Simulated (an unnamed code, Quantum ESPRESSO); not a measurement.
# 1T-HfS2, layer by layer, part 3 of 8

Aim: screening, gap and ionisation potential of 1T-HfS2 against the number of layers.

Quantum ESPRESSO 7.5; plane-wave DFT, vdW-DF-cx, GBRV ultrasoft pseudopotentials made under PBE; geometry by the unnamed code with PAW datasets.

So far. Step 3 (Self-consistent run, 1 layer: no field): The run needed 13 iterations to bring the estimated error under 1e-09 Ry; the largest force on any atom, held or free, is 0.24 eV/Å.

### Step 5. SCF with pw.x, 1 layer: field 0.1 V/Å

eamp is the field in Hartree atomic units (1 a.u. = 51.42 V/Å). With dipfield on, it is the field in the vacuum beside an isolated sheet. The run starts from the density of the one before.

n1.f1.in reads:

```
&control
  prefix = 'n1.f1'
  outdir = './out'
  pseudo_dir = './pseudo'
  calculation = 'scf'
  tprnfor = .true.
  tefield = .true.
  dipfield = .true.
/
&system
  ibrav = 0
  nat = 3
  ntyp = 2
  ecutwfc = 40
  ecutrho = 200
  input_dft = 'vdw-df-cx'
  occupations = 'smearing'
  smearing = 'fd'
  degauss = 0.004
  edir = 3
  emaxpos = 0.97
  eopreg = 0.04
  eamp = 0.00194469
  nbnd = 16
/
&electrons
  conv_thr = 1e-09
  mixing_beta = 0.4
  electron_maxstep = 120
  mixing_mode = 'plain'
  startingpot = 'file'
/
ATOMIC_SPECIES
  S   32.0600  s_pbe_v1.4.uspp.F.UPF
  Hf  178.4900  hf_pbe_v1.uspp.F.UPF
CELL_PARAMETERS angstrom
  3.65162476862986 0.00000000000000 0.00000000000000
  -1.82581238431493 3.16239981472194 -0.00000000000000
  0.00000000000000 0.00000000000000 20.21215919070000
ATOMIC_POSITIONS crystal
  S   0.666666666667 0.333333333333 0.428426920017
  Hf  0.000000000000 0.000000000000 0.500000024928
  S   0.333333333333 0.666666666667 0.571573055055
K_POINTS automatic
  12 12 1 0 0 0
```

Launch:

```console
> cp -r out/n1.f0.save out/n1.f1.save
> OMP_NUM_THREADS=1 mpirun -n 4 pw.x -nk 4 -in n1.f1.in > n1.f1.out
```

The log of the run:

```text
[banner, memory and clock lines left out]
Program PWSCF v.7.5 starts
[...]
number of electrons       =        24.00
     number of Kohn-Sham states=           16
     kinetic-energy cutoff     =      40.0000  Ry
     charge density cutoff     =     200.0000  Ry
[...]
number of k points=    74  Fermi-Dirac smearing, width (Ry)=  0.0040
[...]
Dense  grid:    75303 G-vectors     FFT dimensions: (  32,  32, 180)
[...]
The initial density is read from file :
[...]
negative rho (up, down):  1.138E-01 0.000E+00
[...]
Starting wfcs are   21 randomized atomic wfcs
[...]
negative rho (up, down):  1.138E-01 0.000E+00
[...]
estimated scf accuracy    <       0.00553435 Ry
[...]
negative rho (up, down):  1.138E-01 0.000E+00
[...]
estimated scf accuracy    <       0.02613162 Ry
[...]
negative rho (up, down):  1.138E-01 0.000E+00
[...]
estimated scf accuracy    <       0.00011646 Ry
[...]
negative rho (up, down):  1.138E-01 0.000E+00
[...]
estimated scf accuracy    <       0.00004430 Ry
[...]
negative rho (up, down):  1.138E-01 0.000E+00
[...]
estimated scf accuracy    <       0.00000281 Ry
[...]
negative rho (up, down):  1.138E-01 0.000E+00
[...]
estimated scf accuracy    <       0.00000040 Ry
[...]
negative rho (up, down):  1.138E-01 0.000E+00
[...]
estimated scf accuracy    <       0.00000015 Ry
[...]
negative rho (up, down):  1.138E-01 0.000E+00
[...]
estimated scf accuracy    <          1.5E-09 Ry
[...]
negative rho (up, down):  1.138E-01 0.000E+00
[...]
estimated scf accuracy    <       0.00000003 Ry
[...]
negative rho (up, down):  1.138E-01 0.000E+00
[...]
estimated scf accuracy    <          3.1E-09 Ry
[...]
negative rho (up, down):  1.138E-01 0.000E+00
[...]
Computed dipole along edir(3) :
        Dipole                0.0573 Ry au,          0.1457 Debye
        Dipole field          0.0005 Ry au,
        E field amplitude [Ha a.u.]:  1.9447E-03
        Potential amp.        0.1091 Ry
        Total length         36.6676 bohr
[...]
the Fermi energy is    -1.9767 ev
!    total energy              =    -206.36223718 Ry
     estimated scf accuracy    <          3.3E-10 Ry
     smearing contrib. (-TS)   =      -0.00000004 Ry
     internal energy E=F+TS    =    -206.36223714 Ry
[...]
one-electron contribution =    -743.65839475 Ry
     hartree contribution      =     371.12832506 Ry
     xc contribution           =     -91.45366111 Ry
     ewald contribution        =     257.62169040 Ry
     electric field correction =      -0.00019674 Ry
     convergence has been achieved in  11 iterations
     negative rho (up, down):  1.138E-01 0.000E+00
[...]
Total force =     0.013472     Total SCF correction =     0.000078
[...]
```

Read from the output:

- free energy: -2807.7013 eV
- Fermi energy: -1.977 eV
- dipole along the normal: 0.03033 e·Å
- valence top, on the run's zero: -2.591 eV
- conduction bottom, on the run's zero: -1.306 eV

### Step 6. Electrostatic potential, 1 layer

n1.f1.pot.in reads:

```
&inputpp
  prefix = 'n1.f1'
  outdir = './out'
  filplot = 'n1.f1.pot.dat'
  plot_num = 11
/
```

Launch:

```console
> OMP_NUM_THREADS=1 mpirun -n 4 pp.x -in n1.f1.pot.in > n1.f1.pot.out
```

This step gave:

* slope of the potential above: 0.1001 eV/Å
* upper vacuum line continued to the top atoms, over the valence top: 6.432 eV
* slope of the potential below: 0.09994 eV/Å
* lower vacuum line continued to the bottom atoms, over the valence top: 6.618 eV

The slope in the vacuum is 0.100 eV/Å for an applied 0.10 V/Å, as it should be.

### Step 7. Band structure, 1 layer: no field

The density is frozen and the levels are solved along a path.

n1.f0.bands.in, as its differences from the input of step 5:

```diff
@@ -1,7 +1,6 @@
 &control
-  prefix = 'n1.f1'
+  prefix = 'n1.f0.bands'
   outdir = './out'
   pseudo_dir = './pseudo'
-  calculation = 'scf'
-  tprnfor = .true.
+  calculation = 'bands'
   tefield = .true.
@@ -22,3 +21,3 @@
   eopreg = 0.04
-  eamp = 0.00194469
+  eamp = 0.0
   nbnd = 16
@@ -26,7 +25,6 @@
 &electrons
-  conv_thr = 1e-09
+  conv_thr = 1e-07
   mixing_beta = 0.4
   electron_maxstep = 120
-  mixing_mode = 'plain'
-  startingpot = 'file'
+  mixing_mode = 'local-TF'
 /
@@ -43,3 +41,7 @@
   S   0.333333333333 0.666666666667 0.571573055055
-K_POINTS automatic
-  12 12 1 0 0 0
+K_POINTS crystal_b
+4
+  0.0000000000 0.0000000000 0.0000000000 12
+  0.5000000000 0.0000000000 0.0000000000 12
+  0.3333333333 0.3333333333 0.0000000000 12
+  0.0000000000 0.0000000000 0.0000000000 1
```

Launch:

```console
> cp -r out/n1.f0.save out/n1.f0.bands.save
> cp out/n1.f0.xml out/n1.f0.bands.xml
> OMP_NUM_THREADS=1 mpirun -n 4 pw.x -nk 4 -in n1.f0.bands.in > n1.f0.bands.out
```

The log of the run:

```text
[banner, memory and clock lines left out]
Program PWSCF v.7.5 starts

          URL

     Presently no symmetry can be used with electric field

     IMPORTANT: XC functional enforced from input :
     Exchange-correlation= VDW-DF-CX
                           (   1   4  27   0   1   0   0)
     Any further DFT definition will be discarded
     Please, verify this is what you really want

     Atomic positions and unit cell read from directory:
     ./out/n1.f0.bands.save/

     G-vector sticks info

     bravais-lattice index     =            0
     lattice parameter (alat)  =       6.9006  a.u.
     unit-cell volume          =    1575.1149 (a.u.)^3
     number of atoms/cell      =            3
     number of atomic types    =            2
     number of electrons       =        24.00
     number of Kohn-Sham states=           16
     kinetic-energy cutoff     =      40.0000  Ry
     charge density cutoff     =     200.0000  Ry
     Exchange-correlation= VDW-DF-CX
                           (   1   4  27   0   1   0   0)

     celldm(1)=   6.900571  celldm(2)=   0.000000  celldm(3)=   0.000000
     celldm(4)=   0.000000  celldm(5)=   0.000000  celldm(6)=   0.000000

     crystal axes: (cart. coord. in units of alat)
               a(1) = (   1.000000   0.000000   0.000000 )
               a(2) = (  -0.500000   0.866025  -0.000000 )
               a(3) = (   0.000000   0.000000   5.535114 )

     reciprocal axes: (cart. coord. in units 2 pi/alat)
               b(1) = (  1.000000  0.577350 -0.000000 )
               b(2) = (  0.000000  1.154701  0.000000 )
               b(3) = ( -0.000000  0.000000  0.180665 )

     PseudoPot. # 1 for S  read from file:
     ./pseudo/s_pbe_v1.4.uspp.F.UPF
     Pseudo is Ultrasoft + core correction, Zval =  6.0
     Generated by new atomic code, or converted to UPF format
     Using radial grid of  907 points,  6 beta functions with:
                l(1) =   0
                l(2) =   0
                l(3) =   1
                l(4) =   1
                l(5) =   2
                l(6) =   2
     Q(r) pseudized with  8 coefficients,  rinner =    1.300   1.300   1.300
                                                       1.300   1.300

     PseudoPot. # 2 for Hf read from file:
     ./pseudo/hf_pbe_v1.uspp.F.UPF
     Pseudo is Ultrasoft + core correction, Zval = 12.0
     Generated by new atomic code, or converted to UPF format
     Using radial grid of  921 points,  8 beta functions with:
                l(1) =   0
                l(2) =   0
                l(3) =   0
                l(4) =   1
                l(5) =   1
                l(6) =   2
                l(7) =   2
                l(8) =   3
     Q(r) pseudized with  6 coefficients,  rinner =    1.200   1.200   1.200
                                                       1.200   1.200   1.200
                                                       1.200

     atomic species   valence    mass     pseudopotential
     S                 6.00    32.06000     S ( 1.00)
     Hf               12.00   178.49000     Hf( 1.00)

     No symmetry found

   Cartesian axes

     site n.     atom                  positions (alat units)
         1        S      tau(   1) = (   0.5000000   0.2886751   2.3713918  )
         2        Hf     tau(   2) = (   0.0000000   0.0000000   2.7675571  )
         3        S      tau(   3) = (  -0.0000000   0.5773503   3.1637220  )

     number of k points=    37  Fermi-Dirac smearing, width (Ry)=  0.0040
                       cart. coord. in units 2pi/alat
        k(    1) = (   0.0000000   0.0000000   0.0000000), wk =   0.0540541
        k(    2) = (   0.0416667   0.0240563   0.0000000), wk =   0.0540541
        k(    3) = (   0.0833333   0.0481125   0.0000000), wk =   0.0540541
        k(    4) = (   0.1250000   0.0721688   0.0000000), wk =   0.0540541
        k(    5) = (   0.1666667   0.0962250   0.0000000), wk =   0.0540541
        k(    6) = (   0.2083333   0.1202813   0.0000000), wk =   0.0540541
        k(    7) = (   0.2500000   0.1443376   0.0000000), wk =   0.0540541
        k(    8) = (   0.2916667   0.1683938   0.0000000), wk =   0.0540541
        k(    9) = (   0.3333333   0.1924501   0.0000000), wk =   0.0540541
        k(   10) = (   0.3750000   0.2165064   0.0000000), wk =   0.0540541
        k(   11) = (   0.4166667   0.2405626   0.0000000), wk =   0.0540541
        k(   12) = (   0.4583333   0.2646189   0.0000000), wk =   0.0540541
        k(   13) = (   0.5000000   0.2886751   0.0000000), wk =   0.0540541
        k(   14) = (   0.4861111   0.3127314   0.0000000), wk =   0.0540541
        k(   15) = (   0.4722222   0.3367877   0.0000000), wk =   0.0540541
        k(   16) = (   0.4583333   0.3608439   0.0000000), wk =   0.0540541
        k(   17) = (   0.4444444   0.3849002   0.0000000), wk =   0.0540541
        k(   18) = (   0.4305556   0.4089564   0.0000000), wk =   0.0540541
        k(   19) = (   0.4166667   0.4330127   0.0000000), wk =   0.0540541
        k(   20) = (   0.4027778   0.4570690   0.0000000), wk =   0.0540541
        k(   21) = (   0.3888889   0.4811252   0.0000000), wk =   0.0540541
        k(   22) = (   0.3750000   0.5051815   0.0000000), wk =   0.0540541
        k(   23) = (   0.3611111   0.5292377   0.0000000), wk =   0.0540541
        k(   24) = (   0.3472222   0.5532940   0.0000000), wk =   0.0540541
        k(   25) = (   0.3333333   0.5773503   0.0000000), wk =   0.0540541
        k(   26) = (   0.3055556   0.5292377   0.0000000), wk =   0.0540541
        k(   27) = (   0.2777778   0.4811252   0.0000000), wk =   0.0540541
        k(   28) = (   0.2500000   0.4330127   0.0000000), wk =   0.0540541
        k(   29) = (   0.2222222   0.3849002   0.0000000), wk =   0.0540541
        k(   30) = (   0.1944444   0.3367877   0.0000000), wk =   0.0540541
        k(   31) = (   0.1666667   0.2886751   0.0000000), wk =   0.0540541
        k(   32) = (   0.1388889   0.2405626   0.0000000), wk =   0.0540541
        k(   33) = (   0.1111111   0.1924501   0.0000000), wk =   0.0540541
        k(   34) = (   0.0833333   0.1443376   0.0000000), wk =   0.0540541
        k(   35) = (   0.0555556   0.0962250   0.0000000), wk =   0.0540541
        k(   36) = (   0.0277778   0.0481125   0.0000000), wk =   0.0540541
        k(   37) = (   0.0000000   0.0000000   0.0000000), wk =   0.0540541

     Dense  grid:    75303 G-vectors     FFT dimensions: (  32,  32, 180)

     Smooth grid:    53697 G-vectors     FFT dimensions: (  27,  27, 160)

     Check: negative core charge=   -0.000014

     The potential is recalculated from file :
     ./out/n1.f0.bands.save/charge-density

     negative rho (up, down):  1.138E-01 0.000E+00

[...]
-64.6268 -33.3488 -33.2495 -33.2471 -15.3338 -13.9852  -6.5612  -5.2380
    -5.1798  -3.4050  -2.7476  -2.6610  -0.5531  -0.5060   0.1899   1.2428

          k = 0.0833 0.0481 0.0000 (  6654 PWs)   bands (ev):

   -64.6265 -33.3471 -33.2587 -33.2492 -15.2757 -13.9896  -6.4967  -5.3587
    -5.1489  -3.2891  -3.1056  -2.8025  -0.5433  -0.3271   0.3024   1.3288

          k = 0.1250 0.0722 0.0000 (  6678 PWs)   bands (ev):

   -64.6260 -33.3444 -33.2731 -33.2525 -15.1819 -13.9964  -6.3946  -5.5101
    -5.1020  -3.5805  -3.1523  -2.9866  -0.5913  -0.0845   0.4668   1.4671

          k = 0.1667 0.0962 0.0000 (  6690 PWs)   bands (ev):

   -64.6254 -33.3409 -33.2917 -33.2568 -15.0570 -14.0048  -6.2667  -5.6567
    -5.0459  -4.0831  -3.1768  -3.0576  -0.6876   0.1802   0.6495   1.6516

          k = 0.2083 0.1203 0.0000 (  6712 PWs)   bands (ev):

   -64.6247 -33.3369 -33.3132 -33.2617 -14.9079 -14.0132  -6.1479  -5.7651
    -4.9901  -4.5602  -3.3484  -3.0356  -0.8106   0.4385   0.8320   1.8701

          k = 0.2500 0.1443 0.0000 (  6704 PWs)   bands (ev):

   -64.6239 -33.3379 -33.3307 -33.2670 -14.7446 -14.0185  -6.1365  -5.7813
    -4.9451  -4.9380  -3.4856  -3.1008  -0.9395   0.6736   1.0046   2.1039

          k = 0.2917 0.1684 0.0000 (  6728 PWs)   bands (ev):

   -64.6232 -33.3598 -33.3273 -33.2723 -14.5813 -14.0152  -6.2876  -5.7517
    -5.1028  -4.9195  -3.5800  -3.2433  -1.0570   0.8786   1.1610   2.3935

          k = 0.3333 0.1925 0.0000 (  6738 PWs)   bands (ev):

   -64.6225 -33.3809 -33.3233 -33.2771 -14.4383 -13.9937  -6.5433  -5.7471
    -5.0453  -4.9157  -3.6324  -3.4322  -1.1532   1.0540   1.2955   2.7619

          k = 0.3750 0.2165 0.0000 (  6744 PWs)   bands (ev):

   -64.6219 -33.3990 -33.3196 -33.2814 -14.3384 -13.9438  -6.8207  -5.7166
    -4.9283  -4.9191  -3.6523  -3.6222  -1.2265   1.2006   1.3980   3.1928

          k = 0.4167 0.2406 0.0000 (  6756 PWs)   bands (ev):

   -64.6214 -33.4129 -33.3169 -33.2847 -14.2865 -13.8742  -7.0539  -5.6529
    -4.9473  -4.8319  -3.7631  -3.6536  -1.2784   1.3156   1.4571   3.4557

          k = 0.4583 0.2646 0.0000 (  6752 PWs)   bands (ev):

   -64.6211 -33.4215 -33.3152 -33.2867 -14.2655 -13.8155  -7.2064  -5.5831
    -4.9628  -4.8153  -3.8285  -3.6491  -1.3099   1.3907   1.4764   3.5229

          k = 0.5000 0.2887 0.0000 (  6730 PWs)   bands (ev):

   -64.6210 -33.4243 -33.3146 -33.2873 -14.2601 -13.7930  -7.2593  -5.5509
    -4.9687  -4.8237  -3.8425  -3.6467  -1.3205   1.4171   1.4781   3.5816

          k = 0.4861 0.3127 0.0000 (  6746 PWs)   bands (ev):

   -64.6210 -33.4239 -33.3146 -33.2882 -14.2564 -13.7944  -7.2502  -5.5612
    -4.9611  -4.8216  -3.8431  -3.6885  -1.2846   1.4088   1.4694   3.4950

          k = 0.4722 0.3368 0.0000 (  6749 PWs)   bands (ev):

   -64.6210 -33.4226 -33.3144 -33.2908 -14.2451 -13.7984  -7.2228  -5.5899
    -4.9397  -4.8161  -3.8455  -3.8043  -1.1852   1.3862   1.4433   3.3829

          k = 0.4583 0.3608 0.0000 (  6733 PWs)   bands (ev):

   -64.6209 -33.4204 -33.3140 -33.2950 -14.2268 -13.8050  -7.1777  -5.6321
    -4.9078  -4.8107  -3.9714  -3.8519  -1.0413   1.3549   1.3997   3.2674

          k = 0.4444 0.3849 0.0000 (  6723 PWs)   bands (ev):

   -64.6209 -33.4174 -33.3136 -33.3006 -14.2022 -13.8140  -7.1153  -5.6820
    -4.8683  -4.8137  -4.1608  -3.8653  -0.8722   1.3207   1.3393   3.1551

          k = 0.4306 0.4090 0.0000 (  6729 PWs)   bands (ev):

   -64.6208 -33.4136 -33.3131 -33.3076 -14.1722 -13.8253  -7.0365  -5.7347
    -4.8471  -4.8232  -4.3353  -3.8886  -0.6924   1.2644   1.2880   3.0545

          k = 0.4167 0.4330 0.0000 (  6725 PWs)   bands (ev):

   -64.6207 -33.4090 -33.3156 -33.3127 -14.1379 -13.8386  -6.9425  -5.7862
    -4.9485  -4.7733  -4.4459  -3.9242  -0.5119   1.1791   1.2581   2.9747

          k = 0.4028 0.4571 0.0000 (  6729 PWs)   bands (ev):

   -64.6206 -33.4037 -33.3244 -33.3122 -14.1010 -13.8536  -6.8348  -5.8336
    -5.1223  -4.7190  -4.4809  -3.9730  -0.3382   1.0898   1.2290   2.9245

          k = 0.3889 0.4811 0.0000 (  6751 PWs)   bands (ev):

   -64.6205 -33.3978 -33.3338 -33.3118 -14.0630 -13.8700  -6.7153  -5.8747
    -5.3284  -4.6601  -4.4752  -4.0346  -0.1783   1.0057   1.1964   2.9110

          k = 0.3750 0.5052 0.0000 (  6745 PWs)   bands (ev):

   -64.6204 -33.3914 -33.3433 -33.3113 -14.0259 -13.8873  -6.5871  -5.9082
    -5.5366  -4.5964  -4.4549  -4.1074  -0.0410   0.9393   1.1564   2.9388

          k = 0.3611 0.5292 0.0000 (  6747 PWs)   bands (ev):

   -64.6204 -33.3845 -33.3526 -33.3110 -13.9918 -13.9052  -6.4551  -5.9333
    -5.7296  -4.5280  -4.4323  -4.1881   0.0616   0.9061   1.1063   3.0084

          k = 0.3472 0.5533 0.0000 (  6745 PWs)   bands (ev):

   -64.6203 -33.3773 -33.3615 -33.3107 -13.9627 -13.9232  -6.3334  -5.9498
    -5.8880  -4.4566  -4.4144  -4.2711   0.1196   0.9189   1.0456   3.1165

          k = 0.3333 0.5774 0.0000 (  6735 PWs)   bands (ev):

   -64.6203 -33.3696 -33.3696 -33.3107 -13.9410 -13.9409  -6.2725  -5.9583
    -5.9583  -4.4060  -4.4060  -4.3280   0.1357   0.9758   0.9758   3.2566

          k = 0.3056 0.5292 0.0000 (  6735 PWs)   bands (ev):

   -64.6204 -33.3827 -33.3538 -33.3110 -13.9739 -13.9272  -6.4061  -5.9562
    -5.7576  -4.5317  -4.4312  -4.1810   0.1052   0.8173   1.1490   2.9742

          k = 0.2778 0.4811 0.0000 (  6737 PWs)   bands (ev):

   -64.6206 -33.3900 -33.3379 -33.3123 -14.0011 -13.9633  -6.5124  -5.9426
    -5.4749  -4.6355  -4.5218  -3.9792   0.0589   0.6462   1.2996   2.7743

          k = 0.2500 0.4330 0.0000 (  6777 PWs)   bands (ev):

   -64.6210 -33.3905 -33.3230 -33.3139 -14.0543 -14.0206  -6.4987  -5.9350
    -5.2285  -4.6649  -4.6524  -3.7583   0.0011   0.4733   1.4028   2.6392

          k = 0.2222 0.3849 0.0000 (  6757 PWs)   bands (ev):

   -64.6216 -33.3834 -33.3193 -33.3060 -14.1956 -14.0315  -6.3677  -5.9386
    -5.0967  -4.7878  -4.5654  -3.5303  -0.0796   0.3076   1.4928   2.4934

          k = 0.1944 0.3368 0.0000 (  6759 PWs)   bands (ev):

   -64.6224 -33.3695 -33.3233 -33.2927 -14.3746 -14.0343  -6.1568  -5.9385
    -5.1793  -4.7596  -4.3835  -3.3142  -0.1640   0.1576   1.5355   2.3508

          k = 0.1667 0.2887 0.0000 (  6753 PWs)   bands (ev):

   -64.6232 -33.3501 -33.3282 -33.2807 -14.5744 -14.0303  -5.9807  -5.9129
    -5.2538  -4.6871  -4.1288  -3.1370  -0.2246   0.0295   1.4225   2.3057

          k = 0.1389 0.2406 0.0000 (  6725 PWs)   bands (ev):

   -64.6241 -33.3333 -33.3271 -33.2703 -14.7769 -14.0218  -6.0117  -5.8460
    -5.1459  -4.5612  -3.8253  -3.0300  -0.2556  -0.0806   1.1745   2.0929

          k = 0.1111 0.1925 0.0000 (  6681 PWs)   bands (ev):

   -64.6250 -33.3382 -33.3031 -33.2616 -14.9658 -14.0111  -6.1690  -5.7320
    -5.0679  -4.2346  -3.4969  -3.0168  -0.2725  -0.1907   0.8868   1.7950

          k = 0.0833 0.1443 0.0000 (  6677 PWs)   bands (ev):

   -64.6257 -33.3428 -33.2807 -33.2550 -15.1272 -14.0004  -6.3349  -5.5772
    -5.0898  -3.7464  -3.1751  -3.0946  -0.3158  -0.3008   0.6053   1.5494

          k = 0.0556 0.0962 0.0000 (  6657 PWs)   bands (ev):

   -64.6263 -33.3464 -33.2625 -33.2502 -15.2503 -13.9915  -6.4686  -5.4029
    -5.1379  -3.2455  -3.2256  -2.8827  -0.4424  -0.3711   0.3614   1.3665

          k = 0.0278 0.0481 0.0000 (  6619 PWs)   bands (ev):

   -64.6267 -33.3485 -33.2505 -33.2474 -15.3273 -13.9857  -6.5539  -5.2528
    -5.1764  -3.3901  -2.7899  -2.6804  -0.5380  -0.4954   0.2029   1.2525

          k = 0.0000 0.0000 0.0000 (  6623 PWs)   bands (ev):

   -64.6269 -33.3493 -33.2464 -33.2464 -15.3535 -13.9837  -6.5831  -5.1906
    -5.1906  -3.4531  -2.6062  -2.6062  -0.5737  -0.5737   0.1526   1.2135

     XML data file, pseudopotentials, collected wavefunctions

Note: The following floating-point exceptions are signalling: IEEE_UNDERFLOW_FLAG IEEE_DENORMAL
Note: The following floating-point exceptions are signalling: IEEE_UNDERFLOW_FLAG IEEE_DENORMAL
Note: The following floating-point exceptions are signalling: IEEE_UNDERFLOW_FLAG IEEE_DENORMAL
Note: The following floating-point exceptions are signalling: IEEE_UNDERFLOW_FLAG IEEE_DENORMAL
[key lines of the parts left out:]
Dipole field         -0.0000 Ry au,
```

Read from the output:

- dipole along the normal: 0 e·Å
- valence top, on the run's zero: -2.606 eV
- conduction bottom, on the run's zero: -1.321 eV

(Part 3 of 8 ends here.)

[Logs are printed without paths, hosts, clocks, repeated set-up lines and the standing remarks that a program may print on its own settings, such as how far it seeks lower states.]

[Hosts, paths, dates, database ids (printed as entryN), source tags and the programs' standing remarks are cut or masked in the printed files.]

[Maps of the electrostatic potential energy from the unnamed code leave out the sawtooth potential of an applied field or a dipole correction, so their vacuum need not be flat; planar profiles and work functions include it.]
